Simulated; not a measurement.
## Simulated STM of F-AlN-H chair, 3 layers, AA

What would an STM show on F-AlN-H chair, 3 layers, AA at several biases?

Main program and level: unnamed code; plane-wave DFT, LDA, built-in PAW, in the first sound run; inputs show where later runs differ.

**1. Set-up**

The cell holds 12 atoms: 3 H, 3 N, 3 Al and 3 F. Cell: a = 3.168 Å, b = 3.168 Å, c = 61.620 Å, α = 90.0°, β = 90.0°, γ = 120.0°. Vacuum lies along c.

**2. Relaxation**

The starting cell is a guess, so the in-plane lattice and the atoms are relaxed first, with the slab cut off from its images along the normal.

input.yaml

```yaml
crystal:
  lattice:
    - [3.168, 0.0, 0.0]
    - [-1.584, 2.7435684792, 0.0]
    - [0.0, 0.0, 61.6200000012]
  atoms:
    - { symbol: H, position: [0.6666666667, 0.3333333333, 0.3756897111] }
    - { symbol: "N", position: [0.6666666667, 0.3333333333, 0.3922427783] }
    - { symbol: Al, position: [0.3333333333, 0.6666666667, 0.4026290166] }
    - { symbol: F, position: [0.3333333333, 0.6666666667, 0.4315157416] }
    - { symbol: H, position: [0.6666666667, 0.3333333333, 0.4720869847] }
    - { symbol: "N", position: [0.6666666667, 0.3333333333, 0.4886400519] }
    - { symbol: Al, position: [0.3333333333, 0.6666666667, 0.4990262902] }
    - { symbol: F, position: [0.3333333333, 0.6666666667, 0.5279130153] }
    - { symbol: H, position: [0.6666666667, 0.3333333333, 0.5684842584] }
    - { symbol: "N", position: [0.6666666667, 0.3333333333, 0.5850373256] }
    - { symbol: Al, position: [0.3333333333, 0.6666666667, 0.5954235638] }
    - { symbol: F, position: [0.3333333333, 0.6666666667, 0.6243102889] }
  periodic: [true, true, false]
kpoints:
  mp_grid: { grid: [10, 10, 1] }
hamiltonian:
  xc: lda
scf:
  occupations: { method: fermi_dirac, width: 0.05 }
  convergence: { dr2_threshold: 1.0e-09 }
relax:
  f_tol: 0.015
  max_steps: 90
  cell: {}
output:
  write_potential: true
  write_density: true
  volumetric_format: npy
```

Started as:

```bash
dft run input.yaml --threads 2 --pin off --max-ram 3072MiB --backend cpu --events-out ev --progress --plain --runs-dir out
```

Numbers of over 12 decimals in the logs are rounded to 6 here.

The log of the run:

```text
Warning: relax.cell: scf.convergence.dr2_threshold = 1e-9 eV is looser than the 1.87177586544e-10 eV advised for a relaxation that steers and ends on the stress (1e-10 eV for each atom of the cell: 12, times the square of relax.cell.stress_2d_tol = 0.05 N/m over 25.3 Å (the atoms' height at the walk's start and 5 Å past either face), 1.975e-2 GPa, over a crystal's default 0.05). What an SCF threshold leaves in a stress goes as its square root, and in the free energy as the threshold itself, and one threshold admits the most on a small cell: [figures from the program's tests cut] Set scf.convergence.dr2_threshold to 1.87177586544e-10 eV or tighter. [rest of the remark cut]
Engine: dft, aarch64-unknown-linux-gnu
Pseudopotentials: kind: paw
Pseudopotential: H, paw, valence charge 1, recommended cutoff 420 eV (normal), H.paw
Pseudopotential: N, paw, valence charge 5, recommended cutoff 420 eV (normal), N.paw
Pseudopotential: Al, paw, valence charge 3, recommended cutoff 420 eV (normal), Al.paw
Pseudopotential: F, paw, valence charge 7, recommended cutoff 420 eV (normal), F.paw
Functional definition: SPW92
  exchange = slater_x
  correlation = pw_c
Crystal: 12 atoms, lattice volume = 535.578 Å³
Basis set: ecut = 420 eV, 10405 PW (Γ)
Bands: 36, of which v1, the nominal top of the filled ones, is band 24 counted from 1 (23 counted from 0)
Symmetry: 6 space group operations
Space group: P3m1 (ITA 156), of the structure as read, at distance tolerance 8.1e-5 Å
k-points: 14 of 100 (time reversal used)
Non-local potential: H, projectors of the file, l = 0: 2, l = 1: 1
Non-local potential: N, projectors of the file, l = 0: 2, l = 1: 2, l = 2: 1
Non-local potential: Al, projectors of the file, l = 0: 2, l = 1: 2, l = 2: 1
Non-local potential: F, projectors of the file, l = 0: 2, l = 1: 2, l = 2: 1
PAW form: soft (Blöchl's): semilocal exchange-correlation on the pseudo side does not see the compensation charge
PAW frozen core: N, regenerated for the run's functional, and the local potential with it (the file was generated under x = pbe(κ = 0.804, μ = 0.219515), c = pbe(β = 0.066725))
PAW frozen core: Al, regenerated for the run's functional, and the local potential with it (the file was generated under x = pbe(κ = 0.804, μ = 0.219515), c = pbe(β = 0.066725))
PAW frozen core: F, regenerated for the run's functional, and the local potential with it (the file was generated under x = pbe(κ = 0.804, μ = 0.219515), c = pbe(β = 0.066725))
PAW one-centre angular grid: H, 110 points (default); XC on 64 Gauss nodes
PAW one-centre angular grid: N, 110 points (default); XC on 64 Gauss nodes
PAW one-centre angular grid: Al, 110 points (default); XC on 64 Gauss nodes
PAW one-centre angular grid: F, 110 points (default); XC on 64 Gauss nodes
Initial density: superposition of atomic densities (neutral atoms: chi_scale 0, normalization atom), corrected by the library's trained network
Initial wavefunctions: pseudopotential atomic-orbital guess
Functional: x = slater, c = lda
SCF iter   1: F=—  HF=-5098.901424 eV  |F-HF|=—  |Δ(HF+E_count)|=         —  Δρ=6.97e-3  dr2=1.16e0  ethr=1.77e-3  ⟨swp⟩=13.7  Hψ=4120  notcnv=0  defer=29
preconditioner: auto → LDOS  [insulator: Δε(μ)=0.182 eV  Ē_g=11.502 eV  σ=0.050 eV  W_gap=0.72  n_scr=34 (ndim 8)  ℏωp=10.6 eV  f_vac=0.714  D(μ)=0.94/eV (n_scr^D=10)  ε∞_Penn≈1.9  β→1.0]
SCF iter   2: F=—  HF=-5098.959888 eV  |F-HF|=—  |Δ(HF+E_count)|=   5.85e-2  Δρ=1.24e-2  dr2=1.66e0  ethr=1.77e-3  ⟨swp⟩=3.4  Hψ=1114  notcnv=0  defer=71
SCF iter   3: F=—  HF=-5098.790037 eV  |F-HF|=—  |Δ(HF+E_count)|=   1.70e-1  Δρ=2.68e-3  dr2=1.43e-1  ethr=1.77e-3  ⟨swp⟩=2.9  Hψ=990  notcnv=0  defer=81
SCF iter   4: F=—  HF=-5098.779210 eV  |F-HF|=—  |Δ(HF+E_count)|=   1.08e-2  Δρ=1.34e-3  dr2=9.98e-2  ethr=2.98e-4  ⟨swp⟩=3.9  Hψ=1016  notcnv=0  defer=81
SCF iter   5: F=—  HF=-5098.778317 eV  |F-HF|=—  |Δ(HF+E_count)|=   8.93e-4  Δρ=9.43e-4  dr2=8.51e-3  ethr=2.08e-4  ⟨swp⟩=2.2  Hψ=530  notcnv=0  defer=82
SCF iter   6: F=—  HF=-5098.777905 eV  |F-HF|=—  |Δ(HF+E_count)|=   4.13e-4  Δρ=7.83e-4  dr2=6.09e-3  ethr=1.77e-5  ⟨swp⟩=2.9  Hψ=885  notcnv=0  defer=75
SCF iter   7: F=—  HF=-5098.777698 eV  |F-HF|=—  |Δ(HF+E_count)|=   2.07e-4  Δρ=6.07e-4  dr2=3.20e-3  ethr=1.27e-5  ⟨swp⟩=2.1  Hψ=570  notcnv=0  defer=75
SCF iter   8: F=—  HF=-5098.777370 eV  |F-HF|=—  |Δ(HF+E_count)|=   3.28e-4  Δρ=2.41e-4  dr2=6.24e-4  ethr=6.67e-6  ⟨swp⟩=2.5  Hψ=736  notcnv=0  defer=75
SCF iter   9: F=—  HF=-5098.777272 eV  |F-HF|=—  |Δ(HF+E_count)|=   9.80e-5  Δρ=6.44e-5  dr2=6.87e-5  ethr=1.30e-6  ⟨swp⟩=2.6  Hψ=773  notcnv=0  defer=75
SCF iter  10: F=—  HF=-5098.777283 eV  |F-HF|=—  |Δ(HF+E_count)|=   1.07e-5  Δρ=4.34e-5  dr2=1.01e-4  ethr=1.43e-7  ⟨swp⟩=2.9  Hψ=913  notcnv=0  defer=75
SCF iter  11: F=—  HF=-5098.777282 eV  |F-HF|=—  |Δ(HF+E_count)|=   8.90e-7  Δρ=1.66e-5  dr2=3.42e-6  ethr=1.43e-7  ⟨swp⟩=2.1  Hψ=556  notcnv=0  defer=75
SCF iter  12: F=—  HF=-5098.777290 eV  |F-HF|=—  |Δ(HF+E_count)|=   8.53e-6  Δρ=1.53e-5  dr2=9.00e-6  ethr=7.13e-9  ⟨swp⟩=2.9  Hψ=850  notcnv=0  defer=75
SCF iter  13: F=—  HF=-5098.777291 eV  |F-HF|=—  |Δ(HF+E_count)|=   3.33e-7  Δρ=6.36e-6  dr2=1.06e-6  ethr=7.13e-9  ⟨swp⟩=1.4  Hψ=468  notcnv=0  defer=75
SCF iter  14: F=—  HF=-5098.777291 eV  |F-HF|=—  |Δ(HF+E_count)|=   2.50e-8  Δρ=2.74e-6  dr2=6.44e-8  ethr=2.21e-9  ⟨swp⟩=2.5  Hψ=709  notcnv=0  defer=75
SCF iter  15: F=—  HF=-5098.777290 eV  |F-HF|=—  |Δ(HF+E_count)|=   3.60e-8  Δρ=1.00e-6  dr2=1.11e-8  ethr=1.34e-10  ⟨swp⟩=3.0  Hψ=916  notcnv=0  defer=75
SCF iter  16: F=—  HF=-5098.777291 eV  |F-HF|=—  |Δ(HF+E_count)|=   7.84e-8  Δρ=1.00e-6  dr2=5.89e-9  ethr=2.32e-11  ⟨swp⟩=2.5  Hψ=749  notcnv=0  defer=75
SCF iter  17: F=-5098.777291 eV  HF=-5098.777291 eV  |F-HF|=1.17e-9  |Δ(HF+E_count)|=   1.26e-9  Δρ=1.88e-7  dr2=1.76e-10  ethr=2.08e-12  ⟨swp⟩=8.9  Hψ=3739  notcnv=0
SCF 1 converged in 17 iterations: F = -5098.777291 eV  dr2 = 1.76e-10
  greatest PAW one-centre occupation: 0.928 electrons in one spin orbital (limit 2), on the F atom at site 11 (counted from 0), in its partial waves of l = 0
relax step   1: F+E_penalty+E_count = -5098.77729055 eV  Δ(F+E_penalty+E_count) = +0.000e0 eV  max|allowed force component| = 2.975e0 eV/Å  Δτ_max = 0.0000 Å  P = -9.459 N/m  Ω = 535.578 Å³  fix = [c, alpha, beta]  reactions: c -0.000 N/m  (17 SCF iters, accepted)
Crystal: 12 atoms, lattice volume = 526.631 Å³
Basis set: ecut = 420 eV, 10189 PW (Γ)
Initial density: handed on by an earlier stage of this run
Initial wavefunctions: those handed on with the density
[...]
relax step  12: F+E_penalty+E_count = -5099.97854068 eV  Δ(F+E_penalty+E_count) = +1.890e-2 eV  max|allowed force component| = 7.978e-3 eV/Å  Δτ_max = 0.0000 Å  P = -0.513 N/m  Ω = 516.365 Å³  fix = [c, alpha, beta]  reactions: c -0.000 N/m  stress off target by 5.13e-1 N/m on what of the cell is left free  SCF on the basis re-selected at this cell (its energy is not comparable with the rows above)  (9 SCF iters)
relax step  13: F+E_penalty+E_count = -5099.98054021 eV  Δ(F+E_penalty+E_count) = -2.000e-3 eV  max|allowed force component| = 5.247e-3 eV/Å  Δτ_max = 0.0048 Å  P = -0.033 N/m  Ω = 515.063 Å³  energy of the carried Pulay correction = +1.631e-3 eV  fix = [c, alpha, beta]  reactions: c -0.000 N/m  (10 SCF iters, accepted)
relax step  14: F+E_penalty+E_count = -5099.97891494 eV  Δ(F+E_penalty+E_count) = +1.625e-3 eV  max|allowed force component| = 5.227e-3 eV/Å  Δτ_max = 0.0000 Å  P = -0.055 N/m  Ω = 515.063 Å³  fix = [c, alpha, beta]  reactions: c -0.000 N/m  stress off target by 5.50e-2 N/m on what of the cell is left free  SCF on the basis re-selected at this cell (its energy is not comparable with the rows above)  (5 SCF iters)
relax step  15: F+E_penalty+E_count = -5099.97909124 eV  Δ(F+E_penalty+E_count) = -1.763e-4 eV  max|allowed force component| = 9.766e-4 eV/Å  Δτ_max = 0.0013 Å  P = -0.004 N/m  Ω = 514.929 Å³  energy of the carried Pulay correction = +1.693e-4 eV  fix = [c, alpha, beta]  reactions: c -0.000 N/m  (8 SCF iters, accepted)
iter 1 solved again at ethr=6.92e-7 eV; its pass at ethr=3.10e-3 eV (dr2=3.32e-4 eV) is discarded
SCF iter   1: F=—  HF=-5099.978861 eV  |F-HF|=—  |Δ(HF+E_count)|=         —  Δρ=3.55e-6  dr2=5.55e-8  ethr=6.92e-7  ⟨swp⟩=8.6  Hψ=6696  notcnv=0  defer=6
eigensolver tolerance schedule: the retry pair's looser diagonalisation over-reported the residual by 5987.21 of it (diagonalisation noise at an unbounded share of the residual, at the tolerance the schedule requests for it); recorded, not acted on — ethr = c·dr2/N_el stays at c = 1.0e-1
preconditioner: auto → LDOS  [metal: Δε(μ)=0.083 eV  Ē_g=12.336 eV  σ=0.050 eV  W_gap=0.38  n_scr=36 (ndim 8)  ℏωp=10.9 eV  f_vac=0.744  D(μ)=1.86/eV (n_scr^D=14)  β→1.0]
SCF iter   2: F=—  HF=-5099.979007 eV  |F-HF|=—  |Δ(HF+E_count)|=   1.46e-4  Δρ=8.36e-6  dr2=2.87e-7  ethr=1.16e-10  ⟨swp⟩=6.0  Hψ=1937  notcnv=0  defer=2
SCF iter   3: F=—  HF=-5099.979007 eV  |F-HF|=—  |Δ(HF+E_count)|=   6.47e-8  Δρ=1.91e-6  dr2=1.65e-8  ethr=1.16e-10  ⟨swp⟩=2.4  Hψ=840  notcnv=0  defer=2
SCF iter   4: F=—  HF=-5099.979007 eV  |F-HF|=—  |Δ(HF+E_count)|=  4.18e-11  Δρ=1.64e-6  dr2=1.10e-8  ethr=3.44e-11  ⟨swp⟩=3.0  Hψ=963  notcnv=0  defer=2
SCF iter   5: F=—  HF=-5099.979007 eV  |F-HF|=—  |Δ(HF+E_count)|=  6.86e-10  Δρ=9.78e-7  dr2=4.08e-9  ethr=2.29e-11  ⟨swp⟩=1.6  Hψ=584  notcnv=0  defer=2
SCF iter   6: F=-5099.979007 eV  HF=-5099.979007 eV  |F-HF|=4.08e-10  |Δ(HF+E_count)|=  2.78e-10  Δρ=1.68e-7  dr2=1.22e-10  ethr=2.08e-12  ⟨swp⟩=48.0  Hψ=5913  notcnv=0
SCF 16 converged in 6 iterations: F = -5099.979007 eV  dr2 = 1.22e-10
relax step  16: F+E_penalty+E_count = -5099.97900714 eV  Δ(F+E_penalty+E_count) = +8.410e-5 eV  max|allowed force component| = 9.838e-4 eV/Å  Δτ_max = 0.0000 Å  P = -0.004 N/m  Ω = 514.929 Å³  fix = [c, alpha, beta]  reactions: c -0.000 N/m  stress off target by 4.41e-3 N/m on what of the cell is left free  SCF on the basis re-selected at this cell (its energy is not comparable with the rows above)  (6 SCF iters)
basis re-selected at this cell: Δ(F+E_penalty+E_count) = +8.410e-5 eV, ΔP = -0.001 N/m vs the last step (what re-selecting the basis moved, of the pressure what is left beyond the Pulay correction that the steps carried, after the strain that the cell walked since its last selection, with what the two solves' SCF thresholds leave and, on support functions, any second-order correction that the steps lacked; it is no m [...]
WARN: The output density's exchange-correlation potential varies sharply where the density is thin. Do not read a vacuum level from v_tot or v_xc, or from such a field of the output density. On a cell that repeats whose density bears no net charge and no dipole along the vacuum's axis use v_es (v_loc + v_h of the components); under efield.dipole_correction with no amplitude use v_es + v_field, which holds any externa [...]
SCF converged after 6 iterations
Free energy (F): -5099.979007 eV
Harris-Foulkes:  -5099.979007 eV  (|F-HF|=4.08e-10)
Internal energy: -5099.963456 eV  (E = F + TS)
E sigma→0 (E₀):  -5099.971232 eV
Entropy (-TS):   -0.015551 eV (-1.296 meV/atom)
Fermi energy:    -7.108898 eV
--- Per-component energies (eV) ---
  E_band       = -743.781645
  E_kinetic    = 1132.573461
  E_local      = -270322.926164  (includes V_loc(G=0)·N_el)
  E_nonlocal   = 405.692986
  E_hartree    = 134487.092804
  E_xc         = -558.220832
  E_vxc        = -654.891806  (∫ρ·V_xc dr)
  E_paw        = -2251.346655  (= ΣΔE_a)
  E_vpaw       = -278.418007  (= ΣTr[D̂ρ^β])
  E_aug_tail   = 0.002721  (compensation charges beyond the density's cutoff)
  E_ewald      = 132006.421185
  E_core_change = 0.747037  (= ΣΔE_core)
  E_smearing   = -0.015551  (= −TS)
  E_closure    = -0.000000  (closes the sum)
  Σ components = -5099.979007   (vs F -5099.979007, Δ=0.00e0)
--- Forces (eV/Å), atoms counted from 1 ---
  atom   1  H      0.00000000    -0.00000000     0.00010077
  atom   2  N     -0.00000000     0.00000000    -0.00063207
  atom   3  Al     0.00000000    -0.00000000     0.00025179
  atom   4  F     -0.00000000     0.00000000    -0.00048885
  atom   5  H      0.00000000    -0.00000000     0.00023211
  atom   6  N     -0.00000000     0.00000000    -0.00090698
  atom   7  Al     0.00000000    -0.00000000     0.00095013
  atom   8  F      0.00000000     0.00000000    -0.00034090
  atom   9  H      0.00000000    -0.00000000    -0.00003259
  atom  10  N     -0.00000000     0.00000000     0.00038544
  atom  11  Al     0.00000000    -0.00000000    -0.00006707
  atom  12  F     -0.00000000     0.00000000     0.00014473
  max |Σ_I F_I| component: 4.03e-4 eV/Å
--- 2D stress c σ (N/m, compression-positive) ---
       -0.004412       0.000000      -0.000000
        0.000000      -0.004412      -0.000000
       -0.000000      -0.000000      -0.000000
  P = ½ c Tr σ = -0.0044 N/m
--- Band table (eV; the first three rows and the last of 14) ---
  k-point 0: bands = [... 20 lower, -7.7551, -7.4602, -7.4602, -7.0544, -7.0544, -5.5213, -4.6198, -4.4834, ... 8 higher]
  k-point 1: bands = [... 20 lower, -7.7559, -7.5384, -7.4664, -7.3493, -7.0894, -5.2125, -4.4111, -4.2054, ... 8 higher]
  k-point 2: bands = [... 20 lower, -8.4897, -7.7402, -7.7189, -7.1722, -6.8128, -4.5947, -4.0046, -3.5399, ... 8 higher]
  k-point 13: bands = [... 20 lower, -10.0095, -8.5807, -8.1272, -7.9172, -3.9045, -3.1825, -2.4667, -1.6079, ... 8 higher]
  the weakly bound empty levels are not read free of the cell's end (no_gap_told)
--- Relaxed structure (13 steps of the walk, 13 accepted, 3 SCFs on fresh bases) ---
  F+E_penalty+E_count = -5099.97900714 eV   max|allowed force component| = 9.838e-4 eV/Å   (the final SCF, on the basis selected at the relaxed cell)
  cell:  # Å, volume = 514.9294 Å³
    - [3.106331, -2.2822295881248064e-18, 0]
    - [-1.553165, 2.690161, 0]
    - [0, 0, 61.6200000012]
  atoms:
    - { symbol: H, position: [0.666667, 0.333333, 0.395878] }
    - { symbol: N, position: [0.666667, 0.333333, 0.412740] }
    - { symbol: Al, position: [0.333333, 0.666667, 0.422165] }
    - { symbol: F, position: [0.333333, 0.666667, 0.449022] }
    - { symbol: H, position: [0.666667, 0.333333, 0.472926] }
    - { symbol: N, position: [0.666667, 0.333333, 0.489703] }
    - { symbol: Al, position: [0.333333, 0.666667, 0.498987] }
    - { symbol: F, position: [0.333333, 0.666667, 0.525847] }
    - { symbol: H, position: [0.666667, 0.333333, 0.549689] }
    - { symbol: N, position: [0.666667, 0.333333, 0.566467] }
    - { symbol: Al, position: [0.333333, 0.666667, 0.576564] }
    - { symbol: F, position: [0.333333, 0.666667, 0.603010] }
```

Run time: 5.3 min. Hardware: 2 threads of Arm Neoverse V2, shared host; peak memory 0.69 GiB; 10 min of CPU time.

Step by step:

```csv
step,energy less that of the first step (eV),largest force component (eV/Å),volume (Å³)
1,0.0000,2.9746,535.58
2,-0.6100,2.0122,526.63
3,-0.8998,0.9857,513.93
4,-0.9967,0.2677,514.12
5,-1.0683,0.1465,513.43
6,-1.1366,0.1314,513.28
7,-1.1925,0.0784,513.99
8,-1.2204,0.0467,515.20
9,-1.2192,0.2116,516.23
10,-1.2203,0.0140,516.18
11,-1.2201,0.0076,516.36
12*,-1.2013,0.0080,516.36
13,-1.2032,0.0052,515.06
14*,-1.2016,0.0052,515.06
15,-1.2018,0.0010,514.93
16*,-1.2017,0.0010,514.93
```

Relaxation steps marked * repeat the geometry before them on a plane-wave basis chosen anew for their cell, so energy and pressure can jump there.

The run keeps the 6 symmetry operations that it works with, so distortions that break them were not tested.

```csv
cell as run,before,after,change
a (Å),3.168,3.106,-1.9 %
b (Å),3.168,3.106,-1.9 %
```

The atoms that moved most (Å, along periodic axes as changes of fractional coordinates times the final cell, across vacuum about the mean position):

```csv
atom,dx,dy,dz,length
F12,0.000,0.000,-1.313,1.313
N2,0.000,0.000,1.263,1.263
H1,0.000,0.000,1.244,1.244
Al3,0.000,0.000,1.204,1.204
Al11,0.000,0.000,-1.162,1.162
H9,0.000,0.000,-1.158,1.158
N10,0.000,0.000,-1.144,1.144
F4,0.000,0.000,1.079,1.079
```

This step gave:

```yaml
energy_at_zero_smearing: -5099.9712 eV
```

The lattice constant a goes from 3.168 to 3.106 Å.

(Continued in part 2 of 3.)

[Logs are printed without paths, hosts, clocks, repeated set-up lines and the standing remarks that a program may print on its own settings, such as how far it seeks lower states.]

[Hosts, paths, dates, database ids (printed as entryN), source tags and the programs' standing remarks are cut or masked in the printed files.]
